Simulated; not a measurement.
## What SnCl2 monolayer (1T) distorts into

Which phase does SnCl2 monolayer (1T) fall into along its unstable mode, and how much energy does it gain?

Method: DFT LDA, scalar-relativistic, plane waves, PAW.

## (1) Set-up

The cell holds 3 atoms: 1 Sn and 2 Cl. Cell: a = 4.136 Å, b = 4.136 Å, c = 29.200 Å, α = 90.0°, β = 90.0°, γ = 120.0°. Vacuum lies along c.

## (2) The dispersion

The cell comes from relaxations at this level that are not shown. Stability and thermal properties need the whole zone. Linear response on a 3×3×1 q mesh gives force constants as far as a supercell of that size would, and the tensors from the zone-centre run are typed in so that the long-range dipole term is interpolated apart.

input.yaml

```yaml
crystal:
  lattice:
    - [4.1358248817, 0.0, 0.0]
    - [-2.0679124409, 3.5817294132, 0.0]
    - [0.0, 0.0, 29.2]
  atoms:
    - { symbol: Sn, position: [0.0, 0.0, 0.3424657534] }
    - { symbol: Cl, position: [0.3333333333, 0.6666666667, 0.3934246581] }
    - { symbol: Cl, position: [0.6666666667, 0.3333333333, 0.2915068488] }
  periodic: [true, true, false]
kpoints:
  mp_grid: { grid: [9, 9, 1] }
hamiltonian:
  xc: lda
scf:
  occupations: { method: fixed }
output:
  eigenvalues: true
phonons:
  method: dfpt
  qmesh: [3, 3, 1]
  temperatures: { t_max: 1000, t_step: 50 }
  qpath:
    path:
      - [0.0, 0.0, 0.0]
      - [0.5, 0.0, 0.0]
      - [0.33333333, 0.33333333, 0.0]
      - [0.0, 0.0, 0.0]
    npoints: 10
  isolated: true
  non_analytic_term:
    high_frequency_dielectric_tensor: [[1.7995, 0.0, 0.0], [0.0, 1.7995, 0.0], [0.0, 0.0, 1.1424]]
    born_effective_charges:
      - { species: Sn, tensor: [[4.2069, 0.0, 0.0], [0.0, 4.2069, 0.0], [0.0, 0.0, 0.485]] }
      - { species: Cl, tensor: [[-2.1035, 0.0, 0.0], [0.0, -2.1035, 0.0], [0.0, 0.0, -0.2425]] }
      - { species: Cl, tensor: [[-2.1035, 0.0, 0.0], [0.0, -2.1035, 0.0], [0.0, 0.0, -0.2425]] }
    source: "zone-centre run at this cell"
```

On the command line:

```console
dft run input.yaml --threads 8 --pin off --max-ram 14336MiB --backend cpu --events-out ev --progress --plain --runs-dir out
```

Numbers of over 12 decimals in the logs are rounded to 6 here.

The program printed:

```text
Warning: phonons: the dynamical matrix that this run interpolates holds no multipole term above the dipole-dipole one, and a site of this crystal is no centre of inversion, so its interpolated transverse optical and acoustic branches and sound speeds can stay off near Gamma, and the density of states and the thermodynamics with them. What a run solves at a wave vector of phonons.qpoints, Gamma apart, where the deck admits one, is free of this, and under fd what a larger phonons.supercell samples
Warning: crystal.symmetry: narrowed to the stabiliser of the run's FFT grids — unitary ops 12 → 6. A phonons.method: dfpt run fills in the rows of the dynamical matrix that it does not solve by its symmetry operations, which is exact only for operations that map its FFT grids onto themselves: filled in by any other, the frequencies could depend on the order in which like atoms are typed, or, by more than the grids' own error, on where the crystal sits among the grids' points. Excluded: 6 operations. The run can therefore solve more perturbations, solve them on more k-points, or both, and cost more. [rest of the remark cut]
Engine: dft, x86_64-unknown-linux-gnu
Pseudopotentials: kind: paw
Pseudopotential: Sn, paw, valence charge 14, recommended cutoff 420 eV (normal), Sn.paw
Pseudopotential: Cl, paw, valence charge 7, recommended cutoff 420 eV (normal), Cl.paw
Functional definition: SPW92
  exchange = slater_x
  correlation = pw_c
Crystal: 3 atoms, lattice volume = 432.551 Å³
Basis set: ecut = 420 eV, 8305 PW (Γ), exchange–correlation on 60×60×400 points (8 copies of the dense FFT grid, shifted against one another)
Bands: 18, of which v1, the nominal top of the filled ones, is band 14 counted from 1 (13 counted from 0)
Symmetry: 12 space group operations
k-points: 12 of 81 (irreducible under 6 space group operations, time reversal used)
Non-local potential: Sn, projectors of the file, l = 0: 2, l = 1: 2, l = 2: 2, l = 3: 2
Non-local potential: Cl, projectors of the file, l = 0: 2, l = 1: 2, l = 2: 2
PAW form: soft (Blöchl's): semilocal exchange-correlation on the pseudo side does not see the compensation charge
PAW frozen core: Sn, regenerated for the run's functional, and the local potential with it (the file was generated under x = pbe(κ = 0.804, μ = 0.219515), c = pbe(β = 0.066725))
PAW frozen core: Cl, regenerated for the run's functional, and the local potential with it (the file was generated under x = pbe(κ = 0.804, μ = 0.219515), c = pbe(β = 0.066725))
PAW one-centre angular grid: Sn, 590 points (default); XC on 64 Gauss nodes
PAW one-centre angular grid: Cl, 110 points (default); XC on 64 Gauss nodes
Initial density: superposition of atomic densities (neutral atoms: chi_scale 0, normalization atom), corrected by the library's trained network
Initial wavefunctions: pseudopotential atomic-orbital guess
Functional: x = slater, c = lda
SCF iter   1: F=—  HF=-7970.286213 eV  |F-HF|=—  |Δ(HF+E_count)|=         —  Δρ=2.82e-3  dr2=4.49e-2  ethr=1.77e-3  ⟨swp⟩=6.2  Hψ=1224  notcnv=0  defer=19
preconditioner: auto → none  [insulator: Δε(μ)=2.010 eV  Ē_g=10.172 eV  n_scr=16 (ndim 8)  ℏωp=7.6 eV  f_vac=0.779  ε∞_Penn≈1.6]
SCF iter   2: F=—  HF=-7970.273543 eV  |F-HF|=—  |Δ(HF+E_count)|=   1.27e-2  Δρ=1.41e-3  dr2=8.79e-3  ethr=1.60e-4  ⟨swp⟩=3.7  Hψ=498  notcnv=0  defer=23
SCF iter   3: F=—  HF=-7970.271104 eV  |F-HF|=—  |Δ(HF+E_count)|=   2.44e-3  Δρ=5.90e-4  dr2=1.02e-3  ethr=3.14e-5  ⟨swp⟩=3.8  Hψ=465  notcnv=0  defer=23
SCF iter   4: F=—  HF=-7970.270913 eV  |F-HF|=—  |Δ(HF+E_count)|=   1.91e-4  Δρ=1.78e-4  dr2=1.06e-4  ethr=3.63e-6  ⟨swp⟩=2.8  Hψ=408  notcnv=0  defer=23
SCF iter   5: F=—  HF=-7970.270905 eV  |F-HF|=—  |Δ(HF+E_count)|=   8.08e-6  Δρ=4.54e-5  dr2=4.05e-6  ethr=3.78e-7  ⟨swp⟩=2.9  Hψ=406  notcnv=0  defer=23
SCF iter   6: F=—  HF=-7970.270916 eV  |F-HF|=—  |Δ(HF+E_count)|=   1.04e-5  Δρ=7.63e-6  dr2=1.94e-7  ethr=1.45e-8  ⟨swp⟩=2.2  Hψ=428  notcnv=0  defer=23
SCF iter   7: F=—  HF=-7970.270892 eV  |F-HF|=—  |Δ(HF+E_count)|=   2.36e-5  Δρ=1.65e-6  dr2=9.67e-9  ethr=6.91e-10  ⟨swp⟩=2.9  Hψ=497  notcnv=0  defer=20
SCF iter   8: F=—  HF=-7970.270892 eV  |F-HF|=—  |Δ(HF+E_count)|=   1.70e-8  Δρ=4.68e-7  dr2=7.93e-10  ethr=3.45e-11  ⟨swp⟩=2.6  Hψ=457  notcnv=0  defer=19
SCF iter   9: F=-7970.270892 eV  HF=-7970.270892 eV  |F-HF|=2.46e-11  |Δ(HF+E_count)|=   1.25e-9  Δρ=4.61e-8  dr2=8.13e-12  ethr=1.00e-12  ⟨swp⟩=21.4  Hψ=2454  notcnv=0
SCF 1 converged in 9 iterations: F = -7970.270892 eV  dr2 = 8.13e-12
  greatest PAW one-centre occupation: 0.994 electrons in one spin orbital (limit 2), on the Sn atom at site 0 (counted from 0), in its partial waves of l = 2
NSCF: frozen V_eff on 12 k-points
NSCF: frozen V_eff on 25 k-points
DFPT response loops at q = (0, 0, 0) (fractional): preconditioner auto → none (the input reference at scf.mixing.eps_inf says where Resta's filter doesn't serve); β = 0.50; Broyden in place of MSR1
NSCF: frozen V_eff on 90 k-points
DFPT response loops at q = (0, 0.333333, 0) (fractional): mixed as the last ones told, above
NSCF: frozen V_eff on 90 k-points
DFPT response loops at q = (0.333333, 0.333333, 0) (fractional): mixed as the last ones told, above
SCF converged after 9 iterations
Free energy (F): -7970.270892 eV
Harris-Foulkes:  -7970.270892 eV  (|F-HF|=2.46e-11)
Internal energy: -7970.270892 eV  (E = F + TS)
E sigma→0 (E₀):  -7970.270892 eV
Fermi energy:    -6.711076 eV
--- Per-component energies (eV) ---
  E_band       = -490.688781
  E_kinetic    = 506.871537
  E_local      = -30042.790389  (includes V_loc(G=0)·N_el)
  E_nonlocal   = 31.634683
  E_hartree    = 14848.153520
  E_xc         = -591.186856
  E_vxc        = -341.329123  (∫ρ·V_xc dr)
  E_paw        = -5239.112821  (= ΣΔE_a)
  E_vpaw       = -341.382469  (= ΣTr[D̂ρ^β])
  E_aug_tail   = 0.000201  (compensation charges beyond the density's cutoff)
  E_ewald      = 12515.353352
  E_core_change = 0.805882  (= ΣΔE_core)
  E_smearing   = -0.000000  (= −TS)
  E_closure    = -0.000000  (closes the sum)
  Σ components = -7970.270892   (vs F -7970.270892, Δ=0.00e0)
--- Band table (eV; the first three rows and the last of 12) ---
  k-point 0: bands = [... 10 lower, -8.9254, -8.9254, -8.7814, -7.5433, -4.6120, -2.7187, -2.7187, -0.5107]
  k-point 1: bands = [... 10 lower, -9.0545, -8.8418, -8.7682, -7.3000, -4.2793, -2.9040, -2.5935, -0.2998]
  k-point 2: bands = [... 10 lower, -9.3357, -8.8097, -8.7584, -7.0273, -3.7965, -2.8148, -2.3136, -0.0204]
  k-point 11: bands = [... 10 lower, -10.0588, -8.8324, -8.8324, -6.7111, -2.3762, -2.3762, -2.0061, 0.9957]
--- Phonons (Γ-DFPT): 6 representative perturbations + reference (Σ response iterations 28) ---
  ASR residual: 1.514e-4 → 0.000e0 eV/Å²; symmetrization residual: 2.827e-5 eV/Å²
  The last average, over the group as it would stand without the narrowing to the FFT grids, took up to 1.084e-5 eV/Å² of the zone centre's force constants
  ASR residual per site (eV/Å²): 6.53e-5 1.51e-4 1.40e-4
  Γ frequencies (cm⁻¹): 0.00 0.00 0.00 70.86 70.86 152.99 152.99 176.92 211.89
--- Phonons (arbitrary-q DFPT): 3 irreducible q on the 3×3×1 mesh ---
  q = [0.0000, 0.0000, 0.0000] (star 1, of the zone-centre solve; hermiticity 7.72e-6, symmetrization 7.39e-11, taken by the last average 1.48e-6): -0.00 0.00 0.00 70.86 70.86 152.99 152.99 176.92 211.89
  q = [0.0000, 0.3333, 0.0000] (star 6, 9 solved perturbations on 45 of 81 k-point pairs; hermiticity 4.08e-6, symmetrization 1.17e-9, taken by the last average 1.30e-6): -37.25 32.68 47.48 67.30 80.04 143.00 164.80 177.81 203.33
  q = [0.3333, 0.3333, 0.0000] (star 2, 6 solved perturbations in 192 linear systems a pass and spin channel, the states on 45 of 81 k-point pairs; hermiticity 6.07e-6, symmetrization 1.81e-6, taken by the last average 1.94e-6): -74.30 58.85 72.27 72.27 108.55 108.55 163.29 163.29 189.24
  sum rule: each row above includes the acoustic sum rule's correction from the zone centre's row sums; it moved no ω² by more than (1.08 cm⁻¹)²
  mesh force constants: q→R imaginary residual 1.66e-16; ASR residual 1.514e-4 → 0.000e0 eV/Å²; symmetrization residual 3.553e-15 eV/Å²
  interpolated dispersion: 31 rows × 9 modes
  density of states and harmonic sums: on the 18×18×1 q-mesh, interpolated from the force constants of a 3×3×1 supercell (with the dipole–dipole term of supplied tensors)
  largest difference from the sums on the solved wave vectors: F 1.25e-1 eV, S 1.63e-4 and C_V 3.69e-5 eV/K
  zero-point energy: 0.058295 eV/cell   skipped modes (ω ≤ 0): 31, of them read as no rigid motion or as one in doubt: 28 (7.840e-1 modes/cell left out, lowest -85.65 cm⁻¹)   left out of the sums: 8.81e-2 of the cell's modes: C_V's classical limit lies that fraction below 3 k_B per atom; for a crystal, a wire or a layer, F and S can be off by more, and a phonons.interpolated_qmesh denser along its periods is the remedy for the sampling
```

It took 52 s on 8 threads of Intel Xeon 6975P-C (Granite Rapids), shared host; peak memory 1.7 GiB; 6.3 min of CPU time.

This step gave:

| Item | Value |
| --- | --- |
| gap on the k-mesh | 2.099 eV |
| sum-rule residual before enforcement | 1.51e-4 eV/Å² |
| lowest frequency on the path | -85.65 cm⁻¹ |
| point group | -3m |
| highest frequency on the path or at a solved wavevector | 211.9 cm⁻¹ |
| area per atom | 4.938 Å² |
| highest optical mode at the zone centre (no LO-TO term) | 211.9 cm⁻¹ |
| lowest optical zone-centre mode | 70.86 cm⁻¹ |
| lowest mode on the q mesh (acoustic modes at Γ apart) | -74.3 cm⁻¹ |

Frequencies (cm⁻¹) solved at each irreducible wavevector; negative means imaginary. Frequencies by wavevector, by row:

```csv
q in reciprocal lattice units,star,mode 1,mode 2,mode 3,mode 4,mode 5,mode 6,mode 7,mode 8,mode 9
0 0 0,1,0,0,0,70.9,70.9,153,153,176.9,211.9
0 0.3333 0,6,-37.2,32.7,47.5,67.3,80,143,164.8,177.8,203.3
0.3333 0.3333 0,2,-74.3,58.9,72.3,72.3,108.5,108.5,163.3,163.3,189.2
```

Interpolated from a 3×3×1 q mesh, with the LO-TO term (at Γ the limit along the path; where Γ stands inside the path, tables give the limit on arrival). Phonon branches along the path, in cm⁻¹:

```csv
point,branch 1,branch 2,branch 3,branch 4,branch 5,branch 6,branch 7,branch 8,branch 9
Γ,0,0,0,71,71,153,153,177,212
halfway,26,32,50,62,107,144,174,180,205
M,-86,-44,52,55,92,143,152,190,203
halfway,-79,48,58,71,87,129,154,181,196
K,-74,59,72,72,108,108,163,163,189
halfway,10,38,60,76,102,128,174,177,199
Γ,0,0,0,71,71,153,153,177,212
```

The phonon branches as a text plot (rows in cm⁻¹):

```
    206 |*************************                    ***********
    193 |   ******        ******  ********************   ****
    181 |*******  ********      *****          ******************
    169 | **    ********             ********************
    156 |*****          *****************  ****              ****
    144 |   **********************                       ****
    131 |                         **                *******
    119 |       **                  ****     *******  ***
    107 |         **                    *****       **
     94 |           **    *********  ***     *******
     82 |             ****         ******  *******  *****
     69 |*********    **           *  *******  *****     ********
     57 |         ****  **************************  **
     45 |         **  ****         *              **  ***
     32 |     **********          *                 *******
     20 |   ****  **            **                       ****
      7 | ****                                      **       ***
     -5 |*                                                      *
    -17 |           **
    -30 |               **     *
    -42 |             **  *****                   **
    -55 |                                      ***
    -67 |               **                   **
    -79 |                 *******************
         Γ                   M           K                      Γ
```

Symmetry leaves 3 wavevectors to solve. The lowest mode among them, the acoustic zeros apart, lies at q = (0.333, 0.333, 0) and is imaginary, 74.3i cm⁻¹, so the energy falls along it. Between them the interpolated path dips to 86i cm⁻¹.

## (3) The mode frozen in, largest atomic shift 0 Å

The mode followed lies at q = (0.333, 0.333, 0) with frequency 74.3i cm⁻¹, the softest among the wavevectors solved. At small amplitude the distorted cell has space group no. 147 by a symmetry search on the positions. The undistorted cell that holds it gives the zero of energy on the same k mesh.

System of this step: SnCl2 monolayer (1T). The cell holds 9 atoms: 3 Sn and 6 Cl. Cell: a = 7.163 Å, b = 7.163 Å, c = 29.200 Å, α = 90.0°, β = 90.0°, γ = 60.0°. It derives from SnCl2. Vacuum lies along c.

input.yaml

```yaml
crystal:
  lattice:
    - [6.2037373226, 3.5817294132, 0.0]
    - [0.0, 7.1634588264, 0.0]
    - [0.0, 0.0, 29.2]
  atoms:
    - { symbol: Sn, position: [0.6666666667, 0.6666666667, 0.3424657534] }
    - { symbol: Sn, position: [0.0, 0.0, 0.3424657534] }
    - { symbol: Sn, position: [0.3333333333, 0.3333333333, 0.3424657534] }
    - { symbol: Cl, position: [0.0, 0.3333333333, 0.3934246581] }
    - { symbol: Cl, position: [0.3333333333, 0.6666666667, 0.3934246581] }
    - { symbol: Cl, position: [0.6666666667, 1.0, 0.3934246581] }
    - { symbol: Cl, position: [0.3333333333, 1.0, 0.2915068488] }
    - { symbol: Cl, position: [0.6666666667, 0.3333333333, 0.2915068488] }
    - { symbol: Cl, position: [1.0, 0.6666666667, 0.2915068488] }
  periodic: [true, true, false]
kpoints:
  mp_grid: { grid: [6, 6, 1] }
hamiltonian:
  xc: lda
scf:
  occupations: { method: gaussian, width: 0.02 }
output:
  forces: true
  stress: true
  eigenvalues: true
```

The program printed:

```text
[...]
Crystal: 9 atoms, lattice volume = 1297.654 Å³
Basis set: ecut = 420 eV, 25243 PW (Γ)
Bands: 51, of which v1, the nominal top of the filled ones, is band 42 counted from 1 (41 counted from 0)
Symmetry: 36 space group operations
[...]
k-points: 7 of 36
[...]
k-point 0: bands = [... 38 lower, -8.7816, -7.5434, -6.7112, -6.7112, -4.6121, -2.7188, -2.7188, -2.3763, ... 5 higher]
  k-point 1: bands = [... 38 lower, -8.7456, -7.3483, -6.7935, -6.7574, -4.3521, -2.8764, -2.7777, -2.6203, ... 5 higher]
  k-point 2: bands = [... 38 lower, -8.6988, -7.0597, -7.0231, -6.8313, -3.7939, -3.3311, -3.0500, -2.8243, ... 5 higher]
  k-point 6: bands = [... 38 lower, -8.7606, -7.0368, -7.0368, -7.0368, -3.6534, -3.6534, -3.6534, -2.1879, ... 5 higher]
[key lines of the parts left out:]
SCF converged after 6 iterations
Free energy (F): -23910.812790 eV
Fermi energy:    -5.661596 eV
P = ½ c Tr σ = -0.0008 N/m
```

It took 2 s on 8 threads; peak memory 2.6 GiB; 14 s of CPU time.

Numbers from this step:

```yaml
energy_from_the_undistorted_cell: 0 meV/atom
```

## (4) The mode frozen in, largest atomic shift 0.32 Å

The atoms are moved along the unstable eigenvector, the largest shift by 0.32 Å, with the cell fixed.

input.yaml

```yaml
crystal:
  lattice:
    - [6.2037373226, 3.5817294132, 0.0]
    - [0.0, 7.1634588264, 0.0]
    - [0.0, 0.0, 29.2]
  atoms:
    - { symbol: Sn, position: [0.6666666082, 0.6666667251, 0.340812232] }
    - { symbol: Sn, position: [5.84e-08, -5.84e-08, 0.3441192153] }
    - { symbol: Sn, position: [0.3333333333, 0.3333333333, 0.342465813] }
    - { symbol: Cl, position: [-0.0257916486, 0.3849135585, 0.3934246559] }
    - { symbol: Cl, position: [0.3849135586, 0.6408778036, 0.3934246602] }
    - { symbol: Cl, position: [0.6408743477, 0.9742105089, 0.3934246581] }
    - { symbol: Cl, position: [0.2817531081, 1.0257888419, 0.2915068467] }
    - { symbol: Cl, position: [0.6924555297, 0.2817531081, 0.2915068509] }
    - { symbol: Cl, position: [1.0257894911, 0.6924589856, 0.2915068488] }
  periodic: [true, true, false]
kpoints:
  mp_grid: { grid: [6, 6, 1] }
hamiltonian:
  xc: lda
scf:
  occupations: { method: gaussian, width: 0.02 }
output:
  forces: true
  stress: true
  eigenvalues: true
  write_density: true
  write_potential: true
  elf: true
  volumetric_format: npy
```

The program printed:

```text
[...]
k-point 0: bands = [... 38 lower, -8.7146, -7.5019, -6.8279, -6.8048, -4.3367, -2.7210, -2.7210, -2.3304, ... 5 higher]
  k-point 1: bands = [... 38 lower, -8.6651, -7.3049, -6.8846, -6.8470, -4.1087, -2.8648, -2.7010, -2.5700, ... 5 higher]
  k-point 2: bands = [... 38 lower, -8.6193, -7.1258, -6.9941, -6.8882, -3.6221, -3.1475, -2.9756, -2.7224, ... 5 higher]
  k-point 7: bands = [... 38 lower, -8.6593, -7.0729, -7.0297, -7.0297, -3.5931, -3.4315, -3.4315, -2.2932, ... 5 higher]
[key lines of the parts left out:]
SCF converged after 7 iterations
Free energy (F): -23910.937171 eV
Fermi energy:    -5.570761 eV
P = ½ c Tr σ = 0.2350 N/m
```

Elapsed: 3.5 s, on 8 threads; peak memory 2.9 GiB; 24 s of CPU time.

Numbers from this step:

| Quantity | Value |
| --- | --- |
| gap on the k-mesh | 2.468 eV |
| energy from the undistorted cell | -13.82 meV/atom |

The energy, extrapolated to zero smearing, is -13.82 meV/atom against the undistorted cell.

## (5) Energy along the mode, all amplitudes (two of the runs are shown above)

An imaginary frequency means negative curvature, so the energy should fall and then rise again as anharmonic terms take over.

This step gave:

```
depth at the lowest point sampled  : 13.82 meV/atom
largest atomic shift at that point : 0.32 Å
```

Energy from the parent against largest atomic shift:

```csv
largest atomic shift (Å),energy from the parent (meV/atom)
0.000,0
0.040,-0.39
0.080,-1.52
0.140,-4.36
0.220,-9.19
0.320,-13.8
0.450,-9.69
0.600,23.4
```

Displacement at unit largest shift by atom:

```csv
atom,x (Å),y (Å),z (Å),size
Sn1,0.00,0.00,-0.15,0.15
Sn2,0.00,0.00,0.15,0.15
Sn3,0.00,0.00,0.00,0.00
Cl4,-0.50,0.87,0.00,1.00
Cl5,1.00,0.00,0.00,1.00
Cl6,-0.50,-0.87,0.00,1.00
Cl7,-1.00,0.00,0.00,1.00
Cl8,0.50,-0.87,0.00,1.00
Cl9,0.50,0.87,0.00,1.00
```

The lowest of the steps tried is at 0.32 Å, 13.8 meV/atom below the parent; the bottom of the well need not coincide with a step.

(Part 1 of 2 ends here.)

[Logs are printed without paths, hosts, clocks, repeated set-up lines and the standing remarks that a program may print on its own settings, such as how far it seeks lower states.]

[Hosts, paths, dates, database ids (printed as entryN), source tags and the programs' standing remarks are cut or masked in the printed files.]
